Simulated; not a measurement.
# Magnetic starts on NiTe2 monolayer

Aim: find out whether NiTe2 monolayer keeps magnetic moments.

Main program and level: unnamed code; PBEsol with U = 6.6 eV on Ni d, ortho-atomic projectors; plane waves, U on orthogonalised atomic orbitals unless named otherwise, collinear spin, no spin–orbit coupling.

This is a report of a sequence of runs, with most program output left out.

### Step 1. The structure

The cell holds 3 atoms: 1 Ni and 2 Te. Cell: a = 3.861 Å, b = 3.861 Å, c = 17.648 Å, α = 90.0°, β = 90.0°, γ = 120.0°. It derives from NiTe2. one layer cut from the bulk crystal, unrelaxed, 15 A of vacuum. Vacuum lies along c.

Structure file:

```cif
data_structure
_symmetry_space_group_name_H-M 'P 1'
_symmetry_Int_Tables_number 1
_cell_length_a 3.8610
_cell_length_b 3.8610
_cell_length_c 17.6485
_cell_angle_alpha 90.000
_cell_angle_beta 90.000
_cell_angle_gamma 120.000
_cell_volume 227.84
loop_
_atom_site_label
_atom_site_type_symbol
_atom_site_fract_x
_atom_site_fract_y
_atom_site_fract_z
_atom_site_occupancy
Ni1 Ni 0.00000 0.00000 0.50000 1
Te2 Te 0.66667 0.33333 0.57503 1
Te3 Te 0.33333 0.66667 0.42496 1
```

### Step 2. A first run with parallel moments

One run in the crystal's own cell, under PBEsol with U = 6.6 eV on Ni d, ortho-atomic projectors, shows which elements keep a moment. Transition or f elements with 0.3 μB or more enter the spin model; moments induced on other atoms do not.

input.yaml

```yaml
crystal:
  lattice:
    - [3.860999951, 0.0, 0.0]
    - [-1.930499976, 3.343724042, 0.0]
    - [0.0, 0.0, 17.6485]
  atoms:
    - { symbol: Ni, position: [0.0, 0.0, 0.5], spin: 2.0 }
    - { symbol: Te, position: [0.666666667, 0.333333333, 0.575035] }
    - { symbol: Te, position: [0.333333333, 0.666666667, 0.424965] }
magnetization:
  spin_polarized: true
kpoints:
  mp_grid: { grid: [8, 8, 1] }
hamiltonian:
  xc: pbesol
  hubbard:
    sites: [{ species: Ni, l: d, u_eff: 6.6 }]
    projectors: ortho-atomic
scf:
  occupations: { method: fermi_dirac, width: 0.05 }
output:
  eigenvalues: true
```

The run is started by

```sh
$ dft run input.yaml --threads 4 --pin off --max-ram 8192MiB --backend cpu --events-out ev --progress --plain --runs-dir out
```

It took 24 s on 4 threads of Arm Neoverse V2, shared host; peak memory 0.79 GiB.

Spin moment in the sphere by atom:

| atom | spin moment in the sphere (μB) |
| --- | --- |
| Ni1 | 0.130 |
| Te2 | -0.018 |
| Te3 | -0.018 |

The run ends weakly magnetic; no element reaches 0.3 μB.

### Step 3. Parallel start

The parallel start is run again with a narrower occupation width, which is kinder to small moments.

Edit input.yaml of step 2 so:

```diff
@@ -19,3 +19,3 @@
 scf:
-  occupations: { method: fermi_dirac, width: 0.05 }
+  occupations: { method: fermi_dirac, width: 0.04 }
 output:
```

It took 24 s on 4 threads; peak memory 0.79 GiB; 91 s of CPU time.

Spin moment in the sphere by atom:

| atom | spin moment in the sphere (μB) |
| --- | --- |
| Ni1 | 0.152 |
| Te2 | -0.021 |
| Te3 | -0.021 |

The run ends ferromagnetic.

### Step 4. Compensated q=(0,1/2,0) +− start

Some crystals lose a parallel moment but keep an opposed one, so this pattern is tried.

input.yaml, the sections that differ from step 3:

```yaml
crystal:
  lattice:
    - [3.860999951, 0.0, 0.0]
    - [-3.860999952, 6.687448084, 0.0]
    - [0.0, 0.0, 17.6485]
  atoms:
    - { symbol: Ni, position: [0.0, 0.0, 0.5], spin: 2.0 }
    - { symbol: Ni, position: [0.0, 0.5, 0.5], spin: -2.0 }
    - { symbol: Te, position: [0.666666667, 0.1666666665, 0.575035] }
    - { symbol: Te, position: [0.666666667, 0.6666666665, 0.575035] }
    - { symbol: Te, position: [0.333333333, 0.3333333335, 0.424965] }
    - { symbol: Te, position: [0.333333333, 0.8333333335, 0.424965] }
kpoints:
  mp_grid: { grid: [8, 4, 1] }
output:
  eigenvalues: true
  write_density: true
  write_potential: true
  elf: true
  volumetric_format: npy
# magnetization, hamiltonian, scf: as in step 3
```

Wall time 2.4 min (4 threads); peak memory 2.2 GiB; 9.4 min of CPU time.

Spin moment in the sphere by atom:

| atom | spin moment in the sphere (μB) |
| --- | --- |
| Ni1 | -0.152 |
| Ni2 | -0.152 |
| Te3 | 0.021 |
| Te4 | 0.021 |
| Te5 | 0.021 |
| Te6 | 0.021 |

The run ends ferromagnetic.

### Step 5. Summary of results

```json
{
 "start “parallel +”": "ferromagnetic, largest moment 0.152 μB, 0.0 meV an atom",
 "start “compensated q=(0,1/2,0) +−”": "ferromagnetic, largest moment 0.152 μB, 0.0 meV an atom"
}
```

What this shows: NiTe2 monolayer kept no moment of 0.3 μB in the first parallel run. Of the further starts the lowest ends ferromagnetic, with moments up to 0.15 μB. Moments of this size hang on the mesh and the occupation width. Energies are taken at zero occupation width, and those of different cells carry their own mesh errors.

[Logs and program files are shortened in this print: banners, set-up blocks, solver, clock and traceback lines can be left out without a mark of their own.]

[Logs are printed without paths, hosts, clocks, repeated set-up lines and the standing remarks that a program may print on its own settings, such as how far it seeks lower states.]

[Hosts, paths, dates, database ids (printed as entryN), source tags and the programs' standing remarks are cut or masked in the printed files.]

[Where a cell is said to come from a database of computed structures, the database is the Materials Project.]
